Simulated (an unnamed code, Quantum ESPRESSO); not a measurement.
# Hf(0001), 4 layers, one monolayer of Ga on fcc sites: vacuum level and surface dipole, part 2 of 9

Wanted: work functions and the surface dipole of Hf(0001), 4 layers, one monolayer of Ga on fcc sites at several levels, with their cost.

Quantum ESPRESSO 7.5; plane-wave DFT, PBE, GBRV ultrasoft pseudopotentials; geometry and cross-check by the unnamed code with PAW datasets.

So far. Step 2 (Geometry from the unnamed code): The relaxation lowers the energy by 4 meV an atom. Held were the atoms numbered 1 and 2; the forces quoted are those on the free ones.

### Step 3. SCF with pw.x

A dipole correction (tefield, dipfield, eamp = 0) lets each face keep its own vacuum level; its ramp sits in the vacuum at emaxpos, and symmetry is switched off.

Level of this step: plane-wave DFT, PBE, GBRV ultrasoft pseudopotentials (Quantum ESPRESSO 7.5).

The input, scf.in:

```
&control
  prefix = 'scf'
  outdir = './out'
  pseudo_dir = './pseudo'
  calculation = 'scf'
  tprnfor = .true.
  tefield = .true.
  dipfield = .true.
/
&system
  ibrav = 0
  nat = 5
  ntyp = 2
  ecutwfc = 40
  ecutrho = 200
  occupations = 'smearing'
  smearing = 'mv'
  degauss = 0.02
  edir = 3
  emaxpos = 0.97
  eopreg = 0.04
  eamp = 0.0
/
&electrons
  conv_thr = 1e-07
  mixing_beta = 0.4
  electron_maxstep = 120
  mixing_mode = 'local-TF'
/
ATOMIC_SPECIES
  Hf  178.4900  hf_pbe_v1.uspp.F.UPF
  Ga  69.7230  ga_pbe_v1.4.uspp.F.UPF
CELL_PARAMETERS angstrom
  3.19999999999411 0.00000000000000 0.00000000000000
  1.59999999999705 2.77128129210510 0.00000000000000
  0.00000000000000 0.00000000000000 26.59360000000000
ATOMIC_POSITIONS crystal
  Hf  0.666666666667 0.666666666667 0.312105168200
  Hf  -0.000000000000 -0.000000000000 0.407285963500
  Hf  0.666666666667 0.666666666667 0.505991773753
  Hf  -0.000000000000 -0.000000000000 0.598451974250
  Ga  0.333333333333 0.333333333333 0.685945447752
K_POINTS automatic
  12 12 1 0 0 0
```

Command:

```
$ OMP_NUM_THREADS=1 mpirun -n 4 pw.x -nk 4 -in scf.in > scf.out
```

The log of the run:

```text
Program PWSCF v.7.5 starts
[citation notice left out]

     Parallel version (MPI & OpenMP), running on       4 processor cores
     Number of MPI processes:                 4
     Threads/MPI process:                     1

     MPI processes distributed on     1 nodes
[...]
Current dimensions of program PWSCF are:
     Max number of different atomic species (ntypx) = 10
     Max number of k-points (npk) =  40000
     Max angular momentum in pseudopotentials (lmaxx) =  4
     Presently no symmetry can be used with electric field

     K-points division:     npool     =       4
     Subspace diagonalization in iterative solution of the eigenvalue problem:
     a serial algorithm will be used

     G-vector sticks info
     --------------------
     sticks:   dense  smooth     PW     G-vecs:    dense   smooth      PW
     Sum         499     409    127                76097    54275   10203

     Using Slab Decomposition

     bravais-lattice index     =            0
     lattice parameter (alat)  =       6.0471  a.u.
     unit-cell volume          =    1591.4915 (a.u.)^3
     number of atoms/cell      =            5
     number of atomic types    =            2
     number of electrons       =        67.00
     number of Kohn-Sham states=           41
     kinetic-energy cutoff     =      40.0000  Ry
     charge density cutoff     =     200.0000  Ry
     scf convergence threshold =      1.0E-07
     mixing beta               =       0.4000
     number of iterations used =            8  local-TF  mixing
     Exchange-correlation=  SLA  PW   PBX  PBC
                           (   1   4   3   4   0   0   0)

     celldm(1)=   6.047124  celldm(2)=   0.000000  celldm(3)=   0.000000
     celldm(4)=   0.000000  celldm(5)=   0.000000  celldm(6)=   0.000000

     crystal axes: (cart. coord. in units of alat)
               a(1) = (   1.000000   0.000000   0.000000 )
               a(2) = (   0.500000   0.866025   0.000000 )
               a(3) = (   0.000000   0.000000   8.310500 )

     reciprocal axes: (cart. coord. in units 2 pi/alat)
               b(1) = (  1.000000 -0.577350  0.000000 )
               b(2) = (  0.000000  1.154701  0.000000 )
               b(3) = (  0.000000  0.000000  0.120330 )

     PseudoPot. # 1 for Hf read from file:
     ./pseudo/hf_pbe_v1.uspp.F.UPF
     Pseudo is Ultrasoft + core correction, Zval = 12.0
     Generated by new atomic code, or converted to UPF format
     Using radial grid of  921 points,  8 beta functions with:
                l(1) =   0
                l(2) =   0
                l(3) =   0
                l(4) =   1
                l(5) =   1
                l(6) =   2
                l(7) =   2
                l(8) =   3
     Q(r) pseudized with  6 coefficients,  rinner =    1.200   1.200   1.200
                                                       1.200   1.200   1.200
                                                       1.200

     PseudoPot. # 2 for Ga read from file:
     ./pseudo/ga_pbe_v1.4.uspp.F.UPF
     Pseudo is Ultrasoft + core correction, Zval = 19.0
     Generated by new atomic code, or converted to UPF format
     Using radial grid of  871 points,  6 beta functions with:
                l(1) =   0
                l(2) =   0
                l(3) =   1
                l(4) =   1
                l(5) =   2
                l(6) =   2
     Q(r) pseudized with  8 coefficients,  rinner =    1.250   1.250   1.250
                                                       1.250   1.250

     atomic species   valence    mass     pseudopotential
     Hf               12.00   178.49000     Hf( 1.00)
     Ga               19.00    69.72300     Ga( 1.00)

     No symmetry found

   Cartesian axes

     site n.     atom                  positions (alat units)
         1        Hf     tau(   1) = (   1.0000000   0.5773503   2.5937500  )
         2        Hf     tau(   2) = (   0.0000000   0.0000000   3.3847500  )
         3        Hf     tau(   3) = (   1.0000000   0.5773503   4.2050446  )
         4        Hf     tau(   4) = (   0.0000000   0.0000000   4.9734351  )
         5        Ga     tau(   5) = (   0.5000000   0.2886751   5.7005496  )

     number of k points=    74  Marzari-Vanderbilt smearing, width (Ry)=  0.0200
                       cart. coord. in units 2pi/alat
        k(    1) = (   0.0000000   0.0000000   0.0000000), wk =   0.0138889
        k(    2) = (   0.0000000   0.0962250   0.0000000), wk =   0.0277778
        k(    3) = (   0.0000000   0.1924501   0.0000000), wk =   0.0277778
        k(    4) = (   0.0000000   0.2886751   0.0000000), wk =   0.0277778
        k(    5) = (   0.0000000   0.3849002   0.0000000), wk =   0.0277778
        k(    6) = (   0.0000000   0.4811252   0.0000000), wk =   0.0277778
        k(    7) = (   0.0000000  -0.5773503   0.0000000), wk =   0.0138889
        k(    8) = (   0.0833333  -0.0481125   0.0000000), wk =   0.0277778
        k(    9) = (   0.0833333   0.0481125   0.0000000), wk =   0.0277778
        k(   10) = (   0.0833333   0.1443376   0.0000000), wk =   0.0277778
[...]
k(   74) = (  -0.5000000  -0.2886751   0.0000000), wk =   0.0138889

     Dense  grid:    76097 G-vectors     FFT dimensions: (  27,  27, 240)

     Smooth grid:    54275 G-vectors     FFT dimensions: (  25,  25, 216)

     Check: negative core charge=   -0.000017

     Initial potential from superposition of free atoms

     starting charge      58.0000, renormalised to      67.0000

     negative rho (up, down):  4.930E-01 0.000E+00

     Adding external electric field

     Computed dipole along edir(3) :
        Dipole              -20.7245 Ry au,        -52.6765 Debye
        Dipole field         -0.1636 Ry au,

        Potential amp.       15.7895 Ry
        Total length         48.2444 bohr

     Starting wfcs are   64 randomized atomic wfcs

     Self-consistent Calculation

     iteration #  1     ecut=    40.00 Ry     beta= 0.40
     Davidson diagonalization with overlap
     ethr =  1.00E-02,  avg # of iterations = 26.0

     negative rho (up, down):  2.349E+00 0.000E+00

     Adding external electric field

     Computed dipole along edir(3) :
        Dipole               46.2041 Ry au,        117.4390 Debye
        Dipole field          0.3648 Ry au,

        Potential amp.      -35.2016 Ry
[...]
total energy              =   -1051.10511877 Ry
     estimated scf accuracy    <       0.00564831 Ry

     iteration # 50     ecut=    40.00 Ry     beta= 0.40
[...]
negative rho (up, down):  4.431E-01 0.000E+00

[...]
Dipole               -0.0250 Ry au,         -0.0636 Debye
[...]
total energy              =   -1051.10523264 Ry
     estimated scf accuracy    <       0.00184118 Ry

     iteration # 51     ecut=    40.00 Ry     beta= 0.40
[...]
negative rho (up, down):  4.432E-01 0.000E+00

[...]
Dipole               -0.0213 Ry au,         -0.0541 Debye
[...]
total energy              =   -1051.10525591 Ry
     estimated scf accuracy    <       0.00001830 Ry

     iteration # 52     ecut=    40.00 Ry     beta= 0.40
[...]
negative rho (up, down):  4.430E-01 0.000E+00

[...]
Dipole               -0.0232 Ry au,         -0.0590 Debye
[...]
total energy              =   -1051.10525774 Ry
     estimated scf accuracy    <       0.00010226 Ry

     iteration # 53     ecut=    40.00 Ry     beta= 0.40
[...]
negative rho (up, down):  4.430E-01 0.000E+00

[...]
Dipole               -0.0231 Ry au,         -0.0587 Debye
[...]
total energy              =   -1051.10525903 Ry
     estimated scf accuracy    <       0.00000214 Ry

     iteration # 54     ecut=    40.00 Ry     beta= 0.40
[...]
negative rho (up, down):  4.430E-01 0.000E+00

[...]
Dipole               -0.0229 Ry au,         -0.0583 Debye
[...]
total energy              =   -1051.10525906 Ry
     estimated scf accuracy    <       0.00000077 Ry

     iteration # 55     ecut=    40.00 Ry     beta= 0.40
[...]
negative rho (up, down):  4.430E-01 0.000E+00

[...]
Dipole               -0.0231 Ry au,         -0.0586 Debye
[...]
total energy              =   -1051.10525908 Ry
     estimated scf accuracy    <       0.00000021 Ry

     iteration # 56     ecut=    40.00 Ry     beta= 0.40
[...]
negative rho (up, down):  4.430E-01 0.000E+00

[...]
Dipole               -0.0230 Ry au,         -0.0584 Debye
[...]
total energy              =   -1051.10525909 Ry
     estimated scf accuracy    <       0.00000015 Ry

     iteration # 57     ecut=    40.00 Ry     beta= 0.40
[...]
negative rho (up, down):  4.430E-01 0.000E+00

[...]
Dipole               -0.0249 Ry au,         -0.0633 Debye
[...]
End of self-consistent calculation

          k = 0.0000 0.0000 0.0000 (  6689 PWs)   bands (ev):

   -90.1649 -90.1649 -90.1545 -58.1549 -57.8013 -57.7623 -57.6678 -26.9841
   -26.7732 -26.4706 -26.4706 -26.4416 -26.1538 -26.1538 -26.1434 -26.1294
   -26.1294 -26.0271 -26.0271 -10.5466 -10.5254 -10.5254 -10.4577 -10.4577
    -4.3341  -2.6825  -1.5791  -0.3761   0.3083   3.5543   3.9527   4.3665
     4.7159   5.2483   5.2483   5.2905   5.2910   5.3251   5.4833   5.4849
     5.8542

          k = 0.0000 0.0962 0.0000 (  6739 PWs)   bands (ev):

   -90.1651 -90.1650 -90.1546 -58.1526 -57.7987 -57.7599 -57.6658 -26.9747
   -26.7637 -26.5175 -26.4798 -26.4365 -26.2019 -26.1774 -26.1646 -26.1381
   -26.1228 -26.0620 -26.0341 -10.5421 -10.5266 -10.5176 -10.4629 -10.4587
    -4.1887  -2.4857  -1.3904  -0.1799   0.5162   3.5674   3.8792   4.2063
     4.6485   4.9110   5.0267   5.3071   5.4059   5.4628   5.5239   5.6467
     5.7355

          k = 0.0000 0.1925 0.0000 (  6779 PWs)   bands (ev):

   -90.1654 -90.1651 -90.1546 -58.1461 -57.7917 -57.7534 -57.6602 -26.9497
   -26.7387 -26.6235 -26.5047 -26.4515 -26.2997 -26.2726 -26.1940 -26.1619
   -26.1504 -26.1269 -26.0533 -10.5441 -10.5160 -10.4963 -10.4768 -10.4612
    -3.7646  -1.9259  -0.8643   0.3566   1.0833   3.4753   3.5686   3.8806
     4.2763   4.4734   4.6763   5.0878   5.3486   5.7696   5.7925   5.8782
     6.1162

          k = 0.0000 0.2887 0.0000 (  6777 PWs)   bands (ev):

   -90.1656 -90.1653 -90.1545 -58.1373 -57.7820 -57.7444 -57.6526 -26.9197
   -26.7675 -26.7001 -26.5384 -26.5179 -26.4157 -26.3793 -26.2417 -26.2331
   -26.1939 -26.1455 -26.0798 -10.5566 -10.4985 -10.4898 -10.4726 -10.4588
    -3.0900  -1.1020  -0.1402   1.0255   1.7566   3.0681   3.2726   3.5208
     3.7752   4.0267   4.6610   4.8945   5.1540   5.8451   5.8508   6.1833
     6.4123

          k = 0.0000 0.3849 0.0000 (  6784 PWs)   bands (ev):

   -90.1660 -90.1653 -90.1545 -58.1284 -57.7723 -57.7354 -57.6450 -26.9185
   -26.8780 -26.6911 -26.6277 -26.5717 -26.5265 -26.4451 -26.2900 -26.2713
   -26.2257 -26.1725 -26.1066 -10.5702 -10.5150 -10.4720 -10.4689 -10.4330
    -2.2046  -0.2025   0.5073   1.3868   1.9546   2.7041   3.0581   3.2414
     3.5677   4.0602   4.6649   4.8040   5.1361   5.3156   5.5784   6.1907
     6.8584

          k = 0.0000 0.4811 0.0000 (  6802 PWs)   bands (ev):

   -90.1663 -90.1653 -90.1545 -58.1220 -57.7652 -57.7288 -57.6394 -27.0017
   -26.8883 -26.7296 -26.7004 -26.5962 -26.5960 -26.4580 -26.3051 -26.2989
   -26.2487 -26.2008 -26.1264 -10.5804 -10.5283 -10.4746 -10.4527 -10.4109
    -1.1999   0.4952   0.8224   1.2930   1.6796   2.4392   2.7706   3.0324
     3.2986   4.2768   4.7406   5.0958   5.2983   5.3347   5.3632   6.0861
     7.3264

[...]
the Fermi energy is     4.0805 ev

!    total energy              =   -1051.10525901 Ry
     estimated scf accuracy    <       0.00000008 Ry
     smearing contrib. (-TS)   =      -0.00097726 Ry
     internal energy E=F+TS    =   -1051.10428175 Ry

     The total energy is F=E-TS. E is the sum of the following terms:
     one-electron contribution =   -4540.29232225 Ry
     hartree contribution      =    2271.43168385 Ry
     xc contribution           =    -351.14741988 Ry
     ewald contribution        =    1568.90377163 Ry
     electric field correction =       0.00000490 Ry

     convergence has been achieved in  57 iterations

     negative rho (up, down):  4.430E-01 0.000E+00

     Forces acting on atoms (cartesian axes, Ry/au):

     atom    1 type  1   force =    -0.00000022   -0.00000067    0.02537117
     atom    2 type  1   force =    -0.00000007   -0.00000048   -0.02662778
     atom    3 type  1   force =    -0.00000031   -0.00000046    0.00136289
     atom    4 type  1   force =    -0.00000011   -0.00000050   -0.00006147
     atom    5 type  2   force =     0.00000070    0.00000210   -0.00004481

     Total force =     0.036805     Total SCF correction =     0.001654

[...]
=------------------------------------------------------------------------------=
   JOB DONE.
=------------------------------------------------------------------------------=
[key lines of the parts left out:]
Dipole field         -0.0002 Ry au,
```

Read from the output:

```
free energy             : -14301.0156 eV
Fermi energy            : 4.080 eV
dipole along the normal : -0.01318 e·Å
```

The run needed 57 iterations to bring the estimated error under 1e-07 Ry; the largest force on any atom, held or free, is 0.68 eV/Å.

### Step 4. Potential by pp.x

The vacuum level is read from the electrostatic potential (plot_num = 11), averaged over planes.

The input, pot.in:

```
&inputpp
  prefix = 'scf'
  outdir = './out'
  filplot = 'pot.dat'
  plot_num = 11
/
```

Command:

```
$ OMP_NUM_THREADS=1 mpirun -n 4 pp.x -in pot.in > pot.out
```

The log of the run:

```text
[banner, memory and clock lines left out]
Program POST-PROC v.7.5 starts

          URL

     ./out/scf.save/

     IMPORTANT: XC functional enforced from input :
     Exchange-correlation= PBE
                           (   1   4   3   4   0   0   0)
     Any further DFT definition will be discarded
     Please, verify this is what you really want

     Check: negative core charge=   -0.000017

     negative rho (up, down):  4.430E-01 0.000E+00

     Adding external electric field

     Computed dipole along edir(3) :
        Dipole               -0.0249 Ry au,         -0.0633 Debye
        Dipole field         -0.0002 Ry au,

        Potential amp.        0.0190 Ry
        Total length         48.2444 bohr

     Calling punch_plot, plot_num =  11

     Adding external electric field

     Computed dipole along edir(3) :
        Dipole               -0.0249 Ry au,         -0.0633 Debye
        Dipole field         -0.0002 Ry au,

        Potential amp.        0.0190 Ry
        Total length         48.2444 bohr

     Writing data to file  pot.dat
     Message from routine chdens:
     namelist plot not found or invalid, exiting
```

This step gave:

```
work function of the upper face                                       : 4.711 eV
slope of the potential above                                          : 4.43e-4 eV/Å
upper vacuum line continued to the top atoms, over the Fermi level    : 4.708 eV
work function of the lower face                                       : 4.441 eV
slope of the potential below                                          : -0.001489 eV/Å
lower vacuum line continued to the bottom atoms, over the Fermi level : 4.432 eV
```

Electrostatic potential energy of an electron, with the sawtooth; zero at the Fermi level. The potential energy, planar mean by z:

z (Å), potential energy, planar mean (eV) and a bar from the least value:
```
      0.0        4.5 ##############################
      0.5        4.4 #############################
      1.0        4.4 #############################
      1.5        4.4 #############################
      2.0        4.4 #############################
      2.5        4.4 #############################
      3.0        4.4 #############################
      3.5        4.4 #############################
      4.0        4.4 #############################
      4.5        4.4 #############################
      5.0        4.4 #############################
      5.5        4.3 #############################
      6.0        4.0 ############################
      6.5        3.1 ###########################
      7.0        0.9 ######################
      7.5       -4.4 ###########
      8.0       -7.8 ####
      8.5       -7.5 #####
      9.0       -5.0 ##########
      9.5       -0.6 ###################
     10.0       -3.5 #############
     10.5       -7.3 #####
     11.0       -7.4 #####
     11.5       -5.5 #########
     12.0       -0.5 ###################
     12.5       -2.2 ################
     13.0       -7.1 ######
     13.5       -7.1 ######
     14.0       -6.4 #######
     14.5       -1.6 #################
     15.0       -2.7 ###############
     15.5       -7.0 ######
     16.0       -7.1 ######
     16.5       -6.3 #######
     17.0       -1.4 ##################
     17.5       -2.3 ################
     18.0       -9.9 
     18.5       -9.8 
     19.0       -1.3 ##################
     19.5        2.9 ##########################
     20.0        4.1 #############################
     20.5        4.5 ##############################
     21.0        4.7 ##############################
     21.5        4.7 ##############################
     22.0        4.7 ##############################
     22.5        4.7 ##############################
     23.0        4.7 ##############################
     23.5        4.7 ##############################
     24.0        4.7 ##############################
     24.5        4.7 ##############################
     25.0        4.7 ##############################
     25.5        4.7 ##############################
     26.0        4.7 ##############################
```

Electrostatic potential energy in the ca plane at fractional y = 0.667, with atoms of Hf within 0.2 Å of it. With pseudopotentials it is smooth inside the atoms' cores, unlike the true potential.

Ten even steps from '0' (-18 eV) to '9' (5 eV), each cell a mean:
```
36776567762000267765678877789999999999999999
04788888740151047888889988899999999999999999
04788888730595037888899999999999999999999999
15787788740131047877789988899999999999999999
46765567763101367655678877789999999999999999
77752136787555777422367755578999999999999999
88741025788777886410257653468999999999999999
77753236776545677522367765678999999999999999
```
Columns run along c (16.0 Å, from fractional 0.34 to 0.94 of the cell; values clipped at the 3rd and 97th percentile), rows up along a (3.2 Å). Atoms in or near the plane, at fractional coordinates: Hf at (0.51, 0.67).

The vacuum is flat to 1.5 meV/Å, so its level is well defined. Inside the slab the curve depends on the local part of the pseudopotentials; only the vacuum level has a meaning of its own.

### Step 5. Planar and running averages

A running mean over one period damps the atomic wiggles and leaves the mean of this pseudopotential's potential.

The input, avg.in:

```
1
pot.dat
1.0
420
3
4.7832747667
```

Command:

```
$ OMP_NUM_THREADS=1 average.x < avg.in > avg.out
```

The log of the run:

```text
[banner, memory and clock lines left out]
Program AVERAGE v.7.5 starts

          URL

     Reading header from file  pot.dat
     Reading data from file  pot.dat
     Output written to file avg.dat

[...]
```

The potential energy (planar mean) oscillates, so the rows of the table below give means over windows of 2.53 Å about each position, cut where the curve ends. Its maxima inside the range that stand out by 2 % of the span (Å: eV): 9.6: -0.436, 12.2: -0.169, 14.7: -0.926, 17.2: -0.623. Its minima: 8.0: -7.86, 11.1: -7.53, 13.2: -7.43, 16.2: -7.43, 18.2: -11.3.

Electrostatic potential energy of an electron, with the sawtooth; zero at the Fermi level; window 2.5312 Å. The potential energy by z; means over each step:

```csv
z (Å),planar mean (eV),running mean (eV)
1.26,4.45,4.46
3.79,4.43,4.41
6.33,2.25,1.53
8.86,-4.92,-4.75
11.39,-4.64,-4.66
13.92,-4.94,-4.86
16.45,-4.86,-5.19
18.98,-2.80,-1.86
21.51,4.65,4.54
24.04,4.71,4.71
```

Where the running mean is not flat inside, average.x's window, rounded to the grid, doesn't match the spacings there.

(Continued in part 3 of 9.)

[Logs are printed without paths, hosts, clocks, repeated set-up lines and the standing remarks that a program may print on its own settings, such as how far it seeks lower states.]

[Hosts, paths, dates, database ids (printed as entryN), source tags and the programs' standing remarks are cut or masked in the printed files.]

[Maps of the electrostatic potential energy from the unnamed code leave out the sawtooth potential of an applied field or a dipole correction, so their vacuum need not be flat; planar profiles and work functions include it.]
